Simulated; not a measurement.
# AlN (F-43m): N_i (4-fold void), q = +1

One charge state (+1) of a self-interstitial in AlN (F-43m), run in a cell of 54 host atoms with 1 N put in.

Method: plane-wave PAW DFT, r2SCAN, HSE06 and PBE0; relaxation and single points of a defect supercell at fixed charge in a uniform background.

### Step 1. The starting structure

The cell holds 55 atoms: 27 Al and 28 N. Cell: a = 9.269 Å, b = 9.269 Å, c = 9.269 Å, α = 60.0°, β = 60.0°, γ = 60.0°. It derives from AlN (space group F-43m). Nearest the centre at fractional (0.250, 0.917, 0.250): N55 at 0.00 Å, Al21 at 1.89 Å, Al19 at 1.89 Å, Al3 at 1.89 Å, Al33 at 1.89 Å, N20 at 2.18 Å, N4 at 2.18 Å, N2 at 2.18 Å. The cell carries charge +1.

Coordinates:

```xyz
55
Lattice="0.0000 6.5542 6.5542 6.5542 0.0000 6.5542 6.5542 6.5542 0.0000" Properties=species:S:1:pos:R:3 pbc="T T T"
Al    0.0000    0.0000    0.0000
N     1.0924    1.0924    1.0924
Al    2.1847    2.1847    0.0000
N     3.2771    3.2771    1.0924
Al    4.3695    4.3695    0.0000
N     5.4618    5.4618    1.0924
Al    2.1847    0.0000    2.1847
N     3.2771    1.0924    3.2771
Al    4.3695    2.1847    2.1847
N     5.4618    3.2771    3.2771
Al    6.5542    4.3695    2.1847
N     7.6466    5.4618    3.2771
Al    4.3695    0.0000    4.3695
N     5.4618    1.0924    5.4618
Al    6.5542    2.1847    4.3695
N     7.6466    3.2771    5.4618
Al    8.7389    4.3695    4.3695
N     9.8313    5.4618    5.4618
Al    0.0000    2.1847    2.1847
N     1.0924    3.2771    3.2771
Al    2.1847    4.3695    2.1847
N     3.2771    5.4618    3.2771
Al    4.3695    6.5542    2.1847
N     5.4618    7.6466    3.2771
Al    2.1847    2.1847    4.3695
N     3.2771    3.2771    5.4618
Al    4.3695    4.3695    4.3695
N     5.4618    5.4618    5.4618
Al    6.5542    6.5542    4.3695
N     7.6466    7.6466    5.4618
Al    4.3695    2.1847    6.5542
N     5.4618    3.2771    7.6466
Al    6.5542    4.3695    6.5542
N     7.6466    5.4618    7.6466
Al    8.7389    6.5542    6.5542
N     9.8313    7.6466    7.6466
Al    0.0000    4.3695    4.3695
N     1.0924    5.4618    5.4618
Al    2.1847    6.5542    4.3695
N     3.2771    7.6466    5.4618
Al    4.3695    8.7389    4.3695
N     5.4618    9.8313    5.4618
Al    2.1847    4.3695    6.5542
N     3.2771    5.4618    7.6466
Al    4.3695    6.5542    6.5542
N     5.4618    7.6466    7.6466
Al    6.5542    8.7389    6.5542
N     7.6466    9.8313    7.6466
Al    4.3695    4.3695    8.7389
N     5.4618    5.4618    9.8313
Al    6.5542    6.5542    8.7389
N     7.6466    7.6466    9.8313
Al    8.7389    8.7389    8.7389
N     9.8313    9.8313    9.8313
N     7.6466    3.2771    7.6466
```

The host's dielectric constants go in as inputs: 4.64 for the electrons alone, 8.51 with the ions, computed on the host (DFPT, PBEsol, on the r2SCAN cell), and a cell off the functional's own equilibrium shifts the ionic part.

The cell's shortest repeat is 9.3 Å.

Spin is on, and the cell's moment is fixed at 2 μB.

### Step 2. Relaxation, r2SCAN

Random displacements of about 0.05 Å break the site symmetry at the start, so that the relaxation can reach a distorted minimum if there is one. Forces are taken at one point at (¼, ¼, ¼). The cell holds 1 electron fewer than the neutral one, with a uniform background that keeps it neutral on the whole. The moment is locked at 2 μB to get this spin state; other moments, where tried, are runs of their own.

qp1_M2.relax/input.yaml reads:

```yaml
crystal:
  lattice:
    - [0.0, 2.18472995, 2.18472995]
    - [2.18472995, 0.0, 2.18472995]
    - [2.18472995, 2.18472995, 0.0]
  atoms:
    - { symbol: Al, position: [0.0, 0.0, 0.0] }
    - { symbol: "N", position: [0.25, 0.25, 0.25] }
  supercell: [3, 3, 3]
  defects: [{ interstitial: { symbol: "N", position: [0.25, 0.916667, 0.25] } }]
total_charge: 1
basis:
  ecutwfc: 500
  xc_grid: 2
hamiltonian:
  xc: r2scan
  pseudopotentials: { kind: paw, paw: { folder: soft_1 } }
kpoints:
  mp_grid: { grid: [1, 1, 1], shift: [0.25, 0.25, 0.25] }
magnetization:
  spin_polarized: true
  initial_magnetization: 2
  spin_locking: { lock_magnetization: hard }
scf:
  occupations: { method: fixed }
  max_iter: 60
output:
  forces: true
  charged_corrections:
    epsilon: 4.64
    static_epsilon: 8.51
    defect_position: [0.25, 0.916667, 0.25]
relax:
  f_tol: 0.02
  max_steps: 60
  random_displacement: { amplitude: 0.05, seed: 5408 }
checkpoint:
  write: "../qp1_M2.relax.run"
  compress: false
  write_wavefunctions: true
  write_every: 100000
```

The run is started by

```console
$ dft run input.yaml --threads 8 --pin off --max-ram 18841MiB --backend cpu --events-out ev --progress --plain --runs-dir out
```

Numbers of over 12 decimals in the logs are rounded to 6 here.

Log:

```text
[... repeated set-up lines and file paths are left out, and long positions are rounded to six places ...]
Warning: This run holds its total moment fixed (magnetization.spin_locking.lock_magnetization: hard) and mixes its density by anderson or broyden (scf.mixing.algorithm, typed or taken by auto). [...]
Engine: dft, aarch64-unknown-linux-gnu
Pseudopotentials: kind: paw
Pseudopotential: Al, paw, valence charge 3, recommended cutoff 500 eV (meta_gga), soft_1/Al.paw
Pseudopotential: N, paw, valence charge 5, recommended cutoff 500 eV (meta_gga), soft_1/N.paw
Functional definition: r2SCAN
  parameter k0 = 0.174
  parameter k1 = 0.065
  parameter a1 = 4.9479
  exchange = r2scan_x(k0 = k0, k1 = k1, a1 = a1)
  correlation = r2scan_c
Crystal: 55 atoms, lattice volume = 563.102 Å³
Basis set: ecut = 500 eV, 14331 PW (Γ), exchange–correlation on 144×144×144 points (8 copies of the dense FFT grid, shifted against one another)
Bands: 166, of which v1, the nominal top of the filled ones, is band 110 counted from 1 (109 counted from 0)
Symmetry: 1 space group operations
k-points: 1
Non-local potential: Al, projectors of the file, l = 0: 2, l = 1: 2, l = 2: 1
Non-local potential: N, projectors of the file, l = 0: 2, l = 1: 2, l = 2: 1
PAW form: soft (Blöchl's): semilocal exchange-correlation on the pseudo side does not see the compensation charge
PAW frozen core: Al, regenerated for the run's functional (the file was generated under x = pbe(κ = 0.804, μ = 0.219515), c = pbe(β = 0.066725))
PAW frozen core: N, regenerated for the run's functional (the file was generated under x = pbe(κ = 0.804, μ = 0.219515), c = pbe(β = 0.066725))
PAW one-centre angular grid: Al, 302 points (default); XC on 160 Gauss nodes
PAW one-centre angular grid: N, 302 points (default); XC on 160 Gauss nodes
Initial density: superposition of atomic densities (chi_scale 0.1, normalization cell, long waves kept (reshape's long-wave potential 0.17 eV rms))
Starting moments: Σ|m| = 2 μB on 55 of 55 sites
Initial wavefunctions: pseudopotential atomic-orbital guess
Functional: x = r2scan, c = r2scan; τ floored in thin density (d = 2e-4 eV/Å³)
SCF iter   1: F=—  HF=-25478.964206 eV  |F-HF|=—  |Δ(HF+E_count)|=         —  Δρ=7.22e-2 (↑7.14e-2 ↓7.22e-2)  dr2=1.38e2  dr2_τ=3.90e0  dr2_m=1.03e0  M=2.000 μB ∫|m|=2.018 μB  β_m=1.20  ethr=3.10e-3  ⟨swp⟩=5.0  Hψ=1084  notcnv=0  defer=106
preconditioner: auto → Resta (q_TF=auto, 2.333 Å⁻¹)  ε∞=3.3  [insulator: Δε(μ)=0.254 eV  Ē_g=15.342 eV  n_scr=112 (ndim 8)  ℏωp=23.2 eV  f_vac=0.000  ε∞_Penn≈3.3]
spin=Collinear: Resta preconditioning applied to the charge; magnetization (m = ρ↑ − ρ↓) channel mixes plain (no charge-response kernel on spin).
SCF iter   2: F=—  HF=-25452.043833 eV  |F-HF|=—  |Δ(HF+E_count)|=    2.69e1  Δρ=3.63e-2 (↑3.63e-2 ↓3.58e-2)  dr2=3.63e1  dr2_τ=3.27e-1  dr2_m=1.33e-2  M=2.000 μB ∫|m|=2.170 μB  β_m=1.20  ethr=3.10e-3  ⟨swp⟩=3.0  Hψ=580  notcnv=0  defer=108  κ⁻¹=1.0e0(r=1)
SCF iter   3: F=—  HF=-25448.029409 eV  |F-HF|=—  |Δ(HF+E_count)|=    4.01e0  Δρ=1.86e-2 (↑1.83e-2 ↓1.86e-2)  dr2=5.09e0  dr2_τ=5.09e-2  dr2_m=1.53e-2  M=2.000 μB ∫|m|=2.232 μB  β_m=1.20  ethr=3.10e-3  ⟨swp⟩=2.5  Hψ=519  notcnv=0  defer=104  κ⁻¹=6.4e-2(r=2)
SCF iter   4: F=—  HF=-25448.525785 eV  |F-HF|=—  |Δ(HF+E_count)|=   4.96e-1  Δρ=1.22e-2 (↑1.22e-2 ↓1.20e-2)  dr2=1.71e0  dr2_τ=2.63e-2  dr2_m=4.22e-3  M=2.000 μB ∫|m|=2.225 μB  β_m=1.20  ethr=2.31e-3  ⟨swp⟩=2.0  Hψ=406  notcnv=0  defer=106  κ⁻¹=1.2e-2(r=3)
SCF iter   5: F=—  HF=-25448.685225 eV  |F-HF|=—  |Δ(HF+E_count)|=   1.59e-1  Δρ=5.13e-3 (↑4.88e-3 ↓5.13e-3)  dr2=3.05e-1  dr2_τ=5.97e-3  dr2_m=2.63e-3  M=2.000 μB ∫|m|=2.204 μB  β_m=1.20  ethr=7.79e-4  ⟨swp⟩=2.0  Hψ=237  notcnv=0  defer=107  κ⁻¹=2.4e-3(r=4)
SCF iter   6: F=—  HF=-25448.727573 eV  |F-HF|=—  |Δ(HF+E_count)|=   4.23e-2  Δρ=1.42e-3 (↑1.42e-3 ↓1.19e-3)  dr2=2.66e-2  dr2_τ=5.45e-4  dr2_m=1.34e-3  M=2.000 μB ∫|m|=2.207 μB  β_m=1.20  ethr=1.39e-4  ⟨swp⟩=2.0  Hψ=456  notcnv=0  defer=108  κ⁻¹=3.9e-4(r=5)
SCF iter   7: F=—  HF=-25448.731302 eV  |F-HF|=—  |Δ(HF+E_count)|=   3.73e-3  Δρ=7.63e-4 (↑7.63e-4 ↓7.15e-4)  dr2=7.32e-3  dr2_τ=1.29e-4  dr2_m=1.32e-4  M=2.000 μB ∫|m|=2.206 μB  β_m=1.20  ethr=1.21e-5  ⟨swp⟩=2.0  Hψ=514  notcnv=0  defer=108  κ⁻¹=9.3e-5(r=6)
SCF iter   8: F=—  HF=-25448.732153 eV  |F-HF|=—  |Δ(HF+E_count)|=   8.51e-4  Δρ=4.36e-4 (↑3.98e-4 ↓4.36e-4)  dr2=1.86e-3  dr2_τ=3.62e-5  dr2_m=9.84e-5  M=2.000 μB ∫|m|=2.207 μB  β_m=1.20  ethr=3.33e-6  ⟨swp⟩=2.0  Hψ=506  notcnv=0  defer=108  κ⁻¹=1.7e-5(r=7)
SCF iter   9: F=—  HF=-25448.732903 eV  |F-HF|=—  |Δ(HF+E_count)|=   7.50e-4  Δρ=2.59e-4 (↑2.59e-4 ↓2.46e-4)  dr2=8.32e-4  dr2_τ=1.27e-5  dr2_m=2.22e-5  M=2.000 μB ∫|m|=2.206 μB  β_m=1.20  ethr=8.47e-7  ⟨swp⟩=2.0  Hψ=456  notcnv=0  defer=108  κ⁻¹=4.1e-6(r=8)
SCF iter  10: F=—  HF=-25448.733063 eV  |F-HF|=—  |Δ(HF+E_count)|=   1.60e-4  Δρ=1.37e-4 (↑1.22e-4 ↓1.37e-4)  dr2=1.92e-4  dr2_τ=3.67e-6  dr2_m=6.65e-6  M=2.000 μB ∫|m|=2.206 μB  β_m=1.20  ethr=3.78e-7  ⟨swp⟩=2.0  Hψ=456  notcnv=0  defer=108  κ⁻¹=3.4e-6(r=8)
SCF iter  11: F=—  HF=-25448.733170 eV  |F-HF|=—  |Δ(HF+E_count)|=   1.07e-4  Δρ=3.81e-5 (↑3.25e-5 ↓3.81e-5)  dr2=1.97e-5  dr2_τ=3.17e-7  dr2_m=8.83e-7  M=2.000 μB ∫|m|=2.206 μB  β_m=1.20  ethr=8.75e-8  ⟨swp⟩=2.0  Hψ=430  notcnv=0  defer=108  κ⁻¹=2.6e-5(r=8)
SCF iter  12: F=-25448.733174 eV  HF=-25448.733176 eV  |F-HF|=2.17e-6  |Δ(HF+E_count)|=   5.80e-6  Δρ=2.09e-5 (↑2.01e-5 ↓2.09e-5)  dr2=5.56e-6  dr2_τ=1.13e-7  dr2_m=5.38e-8  M=2.000 μB ∫|m|=2.206 μB  ethr=4.55e-9  ⟨swp⟩=3.0  Hψ=780  notcnv=0
SCF 1 converged in 12 iterations: F = -25448.733174 eV  dr2 = 5.56e-6
  greatest PAW one-centre occupation: 0.882 electrons in one spin orbital (limit 2), on the N atom at site 54 (counted from 0), in its partial waves of l = 0
relax step   1: F+E_penalty+E_count = -25448.73317407 eV  Δ(F+E_penalty+E_count) = +0.000e0 eV  max|allowed force component| = 2.095e0 eV/Å  Δτ_max = 0.0000 Å  (12 SCF iters, dr2 threshold 1.00e-5 eV, accepted)
[... the SCF cycles and remarks between the steps are left out from here to the last step ...]
relax step   2: F+E_penalty+E_count = -25450.25418520 eV  Δ(F+E_penalty+E_count) = -1.521e0 eV  max|allowed force component| = 1.524e0 eV/Å  Δτ_max = 0.0771 Å  (8 SCF iters, dr2 threshold 1.00e-4 eV, accepted)
relax step   3: F+E_penalty+E_count = -25450.83823639 eV  Δ(F+E_penalty+E_count) = -5.841e-1 eV  max|allowed force component| = 9.394e-1 eV/Å  Δτ_max = 0.1298 Å  (8 SCF iters, dr2 threshold 1.00e-4 eV, accepted)
[...]
SCF iter   1: F=—  HF=-25454.116652 eV  |F-HF|=—  |Δ(HF+E_count)|=         —  Δρ=6.82e-4 (↑6.82e-4 ↓5.71e-4)  dr2=2.24e-3  dr2_τ=1.90e-3  dr2_m=1.30e-3  M=2.000 μB ∫|m|=2.134 μB  β_m=1.20  ethr=1.03e-5  ⟨swp⟩=5.0  Hψ=826  notcnv=0  defer=108
SCF iter   2: F=—  HF=-25454.120792 eV  |F-HF|=—  |Δ(HF+E_count)|=   4.14e-3  Δρ=2.71e-4 (↑2.71e-4 ↓2.57e-4)  dr2=1.02e-3  dr2_τ=6.72e-6  dr2_m=2.86e-5  M=2.000 μB ∫|m|=2.135 μB  β_m=1.20  ethr=1.02e-6  ⟨swp⟩=3.0  Hψ=656  notcnv=0  defer=108  κ⁻¹=1.0e0(r=1)
SCF iter   3: F=—  HF=-25454.120712 eV  |F-HF|=—  |Δ(HF+E_count)|=   8.01e-5  Δρ=1.71e-4 (↑1.71e-4 ↓1.71e-4)  dr2=4.69e-4  dr2_τ=1.77e-6  dr2_m=8.17e-7  M=2.000 μB ∫|m|=2.135 μB  β_m=1.20  ethr=4.66e-7  ⟨swp⟩=2.0  Hψ=450  notcnv=0  defer=102  κ⁻¹=4.3e-2(r=2)
SCF iter   4: F=—  HF=-25454.120686 eV  |F-HF|=—  |Δ(HF+E_count)|=   2.64e-5  Δρ=5.74e-5 (↑5.58e-5 ↓5.74e-5)  dr2=4.53e-5  dr2_τ=4.53e-7  dr2_m=1.45e-6  M=2.000 μB ∫|m|=2.135 μB  β_m=1.20  ethr=2.13e-7  ⟨swp⟩=2.0  Hψ=451  notcnv=0  defer=102  κ⁻¹=9.6e-3(r=3)
SCF iter   5: F=—  HF=-25454.120445 eV  |F-HF|=—  |Δ(HF+E_count)|=   2.40e-4  Δρ=2.85e-5 (↑2.85e-5 ↓2.61e-5)  dr2=9.10e-6  dr2_τ=1.06e-7  dr2_m=1.01e-7  M=2.000 μB ∫|m|=2.135 μB  β_m=1.20  ethr=2.06e-8  ⟨swp⟩=2.0  Hψ=410  notcnv=0  defer=102  κ⁻¹=1.5e-3(r=4)
SCF iter   6: F=—  HF=-25454.120447 eV  |F-HF|=—  |Δ(HF+E_count)|=   1.38e-6  Δρ=1.54e-5 (↑1.30e-5 ↓1.54e-5)  dr2=2.11e-6  dr2_τ=3.21e-8  dr2_m=5.63e-8  M=2.000 μB ∫|m|=2.135 μB  β_m=1.20  ethr=4.13e-9  ⟨swp⟩=2.0  Hψ=408  notcnv=0  defer=102  κ⁻¹=3.6e-4(r=5)
SCF iter   7: F=—  HF=-25454.120448 eV  |F-HF|=—  |Δ(HF+E_count)|=   8.13e-7  Δρ=6.01e-6 (↑5.36e-6 ↓6.01e-6)  dr2=3.97e-7  dr2_τ=5.48e-9  dr2_m=3.02e-9  M=2.000 μB ∫|m|=2.135 μB  β_m=1.20  ethr=9.59e-10  ⟨swp⟩=2.0  Hψ=410  notcnv=0  defer=102  κ⁻¹=5.1e-5(r=6)
SCF iter   8: F=-25454.120448 eV  HF=-25454.120448 eV  |F-HF|=2.65e-8  |Δ(HF+E_count)|=   1.43e-7  Δρ=1.91e-6 (↑1.82e-6 ↓1.91e-6)  dr2=3.99e-8  dr2_τ=9.49e-10  dr2_m=1.34e-9  M=2.000 μB ∫|m|=2.135 μB  ethr=4.55e-11  ⟨swp⟩=4.0  Hψ=929  notcnv=0
SCF 17 converged in 8 iterations: F = -25454.120448 eV  dr2 = 3.99e-8
relax step  17: F+E_penalty+E_count = -25454.12044773 eV  Δ(F+E_penalty+E_count) = -8.787e-4 eV  max|allowed force component| = 8.728e-3 eV/Å  Δτ_max = 0.0128 Å  (8 SCF iters, accepted)
NSCF: frozen V_eff on 1 k-points
the band table was solved once a step of the walk had ended and its energy, with any forces and stress, was formed, with the checks that follow a solve (1901 applications of the Hamiltonian). They found nothing against the state; [...]
iter 1 solved again at ethr=1.81e-11 eV; its pass at ethr=3.10e-3 eV (dr2=3.98e-8 eV) is discarded
SCF iter   1: F=—  HF=-25454.120448 eV  |F-HF|=—  |Δ(HF+E_count)|=         —  Δρ=1.91e-6 (↑1.82e-6 ↓1.91e-6)  dr2=3.99e-8  dr2_τ=9.50e-10  dr2_m=1.35e-9  M=2.000 μB ∫|m|=2.135 μB  β_m=1.20  ethr=1.81e-11  ⟨swp⟩=1.0  Hψ=922  notcnv=0
SCF iter   2: F=-25454.120448 eV  HF=-25454.120448 eV  |F-HF|=1.46e-8  |Δ(HF+E_count)|=   1.64e-8  Δρ=1.32e-6 (↑1.30e-6 ↓1.32e-6)  dr2=2.17e-8  dr2_τ=2.90e-10  dr2_m=5.36e-11  M=2.000 μB ∫|m|=2.135 μB  ethr=1.81e-11  ⟨swp⟩=3.0  Hψ=737  notcnv=0
SCF 18 converged in 2 iterations: F = -25454.120448 eV  dr2 = 2.17e-8
NSCF: frozen V_eff on 1 k-points
the band table was solved once a step of the walk had ended and its energy, with any forces and stress, was formed, with the checks that follow a solve (1299 applications of the Hamiltonian). They found nothing against the state; [...]
SCF converged after 2 iterations
Stability not checked: this state was not tested for a lower state beside it, because the mixer in use, unlike msr1, does not test its closes by its own steps (another_mixer; see scf.mixing.algorithm and scf.lower_state_search)
Magnetization: 2.0000 μB (111.0000 up, 109.0000 down)
Absolute magnetization: 2.1373 μB (∫|ρ↑−ρ↓|, with the PAW one-centre terms)
Spin contamination: 0.0110 ħ² per cell (⟨S²⟩ above its minimum at these occupations)
Per-site moments (μB) at R_I (Å): [(-5.899408615023411e-7, 0.776594), (0.013050, 0.758226), (0.00984056, 0.758226), [... 52 left out ...]
Free energy (F): -25454.120448 eV
Harris-Foulkes:  -25454.120448 eV  (|F-HF|=1.46e-8)
Internal energy: -25454.120448 eV  (E = F + TS)
E sigma→0 (E₀):  -25454.120448 eV
Fermi energy:    7.465666 (↑ 7.465666, ↓ 6.824423) eV
--- Per-component energies (eV) ---
  E_band       = 318.155529
  E_kinetic    = 4399.911016
  E_local      = -5950.075258  (includes V_loc(G=0)·N_el)
  E_nonlocal   = 1214.641684
  E_hartree    = 2212.559348
  E_xc         = -2652.612985
  E_vxc        = -3256.778181  (∫ρ·V_xc dr)
  E_paw        = -16467.157357  (= ΣΔE_a)
  E_vpaw       = -688.695079  (= ΣTr[D̂ρ^β])
  E_aug_tail   = -0.000162  (compensation charges beyond the density's cutoff)
  E_vtau       = 174.031706  (kinetic-family band-sum trace: ∫τ·v_τ [+ j·A + Jᵃ·Aᵃ] dr)
  E_ewald      = -8208.936001
  E_core_change = -2.450733  (= ΣΔE_core)
  E_smearing   = -0.000000  (= −TS)
  E_closure    = 0.000000  (closes the sum)
  E_deformation_potential = 17.392568  (in the stress; not in F)
  Σ components = -25454.120448   (vs F -25454.120448, Δ=0.00e0)
--- Forces (eV/Å), atoms counted from 1 ---
  atom   1  Al    -0.00181155     0.00242679    -0.00428009
  atom   2  N      0.00311503    -0.00513850     0.00022818
  atom   3  Al     0.00346437    -0.00030717     0.00543873
  atom   4  N     -0.00808508    -0.00599222    -0.00569379
  [... 14 atoms left out ...]
  atom  19  Al     0.00433276     0.00401339    -0.00544776
  atom  20  N      0.00345198     0.00400133    -0.00295067
  atom  21  Al     0.00290964     0.00322581     0.00521461
  [... 10 atoms left out ...]
  atom  32  N     -0.00523268     0.00242027     0.00043262
  atom  33  Al     0.00109402     0.00217228     0.00424576
  atom  34  N     -0.00511284    -0.00776061    -0.00536875
  [... 20 atoms left out ...]
  atom  55  N     -0.00054988     0.00178572    -0.00335836
  max |Σ_I F_I| component: 1.98e-2 eV/Å
--- Charged-cell corrections in eV (Makov–Payne, q = +1.000 e, ε = 8.510) ---
  F (periodic)     = -25454.120448  (uncorrected; the corrections below are reported, never added to it)
  E_corr1          = +0.295917  (monopole, q²α_M/2εL)
  F Makov-Payne    = -25453.824531  (F + E_corr1; no measured alignment; for a localised charge, not one spread in a band: unchecked)
  no potential alignment in this run, which stands beside a crystal: run the host's input off dft write-host-input, and read the two finished runs by dft place-levels (neither reads a slab, a wire or a sheet, whose cell leaves a vacuum)
--- Band table (eV) ---
  k-point 0 ↑: bands = ["-14.6643", "-8.7327", "-8.0491", "-7.7209", [... 158 left out ...] "18.5745", "18.8742", "18.9743", "19.0557"]
  k-point 0 ↓: bands = ["-13.5551", "-8.7178", "-8.0254", "-7.6818", [... 158 left out ...] "18.6283", "18.9084", "19.0030", "19.0938"]
--- Relaxed structure (17 steps of the walk, 16 accepted, 0 SCFs on fresh bases) ---
  F+E_penalty+E_count = -25454.12044773 eV   max|allowed force component| = 8.728e-3 eV/Å
  atoms:
    - { symbol: Al, position: [0.001922, 0.004210, -0.002222] }
    - { symbol: N, position: [0.087676, 0.092538, 0.073771] }
    - { symbol: Al, position: [-0.002235, 0.039642, 0.314841] }
    - { symbol: N, position: [0.087188, 0.091685, 0.415390] }
    [... 14 atoms left out ...]
    - { symbol: Al, position: [0.337991, 0.005428, -0.006096] }
    - { symbol: N, position: [0.419275, 0.086749, 0.081440] }
    - { symbol: Al, position: [0.337765, 0.005213, 0.330667] }
    [... 10 atoms left out ...]
    - { symbol: N, position: [0.425097, 0.755119, 0.073776] }
    - { symbol: Al, position: [0.372208, 0.665200, 0.314842] }
    - { symbol: N, position: [0.424239, 0.754638, 0.415382] }
    [... 20 atoms left out ...]
    - { symbol: N, position: [0.134359, 0.801800, 0.362700] }
```

Run time: 2.5 min. Hardware: 8 threads of Arm Neoverse V1, shared host; peak memory 1.9 GiB; 19 min of CPU time.

Relaxation path:

```
step  energy less that of the first step (eV)  largest force component (eV/Å)
   1                                   0.0000                          2.0951
   2                                  -1.5210                          1.5242
   3                                  -2.1051                          0.9394
   4                                  -2.2153                          0.8480
   5                                  -2.3272                          1.5193
   6                                  -2.5297                          2.2228
   7                                  -3.2023                          2.5823
   8                                  -3.5063                          2.3497
   9                                  -3.8938                          3.3229
  10                                  -4.4860                          1.8891
  11                                  -4.9796                          0.5845
  12                                  -5.2515                          0.5018
  13                                  -5.3571                          0.4219
  14                                  -5.3813                          0.1104
  15                                  -5.3864                          0.0774
  16                                  -5.3850                          0.2291
  17                                  -5.3873                          0.0087
```

Relaxation step 16 was tried and not accepted.

The atoms that moved most (Å, from the sites as typed, ahead of the random displacement, the mean shift of all atoms taken out):

```
atom      dx      dy      dz  length
 N55  -0.023  -0.022  -1.511   1.511
 N16   0.010   0.009  -0.598   0.598
Al33  -0.139   0.130   0.245   0.310
 Al3   0.130  -0.139   0.245   0.310
Al17   0.139   0.139  -0.171   0.261
Al15  -0.134  -0.134  -0.166   0.252
 N32  -0.038  -0.011   0.089   0.097
  N2  -0.011  -0.037   0.088   0.097
```

The largest force component ends at 0.0087 eV/Å, within the tolerance of 0.02 eV/Å. The energy fell by 5.39 eV, counted from the randomly displaced start.

Neighbours of N55 at the end:

```
atom  distance (Å)
 N16         1.272
 Al3         1.858
Al33         1.858
Al15         2.575
Al17         2.626
 N32         2.720
  N2         2.720
 N34         2.752
  N4         2.752
```

Among the atoms that came to bonding distance: N16–N55 1.27 Å (from 2.18).

(Part 1 of 3 ends here.)

[Logs are printed without paths, hosts, clocks, repeated set-up lines and the standing remarks that a program may print on its own settings, such as how far it seeks lower states.]

[Hosts, paths, dates, database ids (printed as entryN), source tags and the programs' standing remarks are cut or masked in the printed files.]

[A defect's name tells the site on which it was built; relaxed atoms can leave that site.]

[For some hosts the program warned that the k-mesh of the response run may be too coarse for force constants and the static dielectric constant; such warnings are not shown here.]
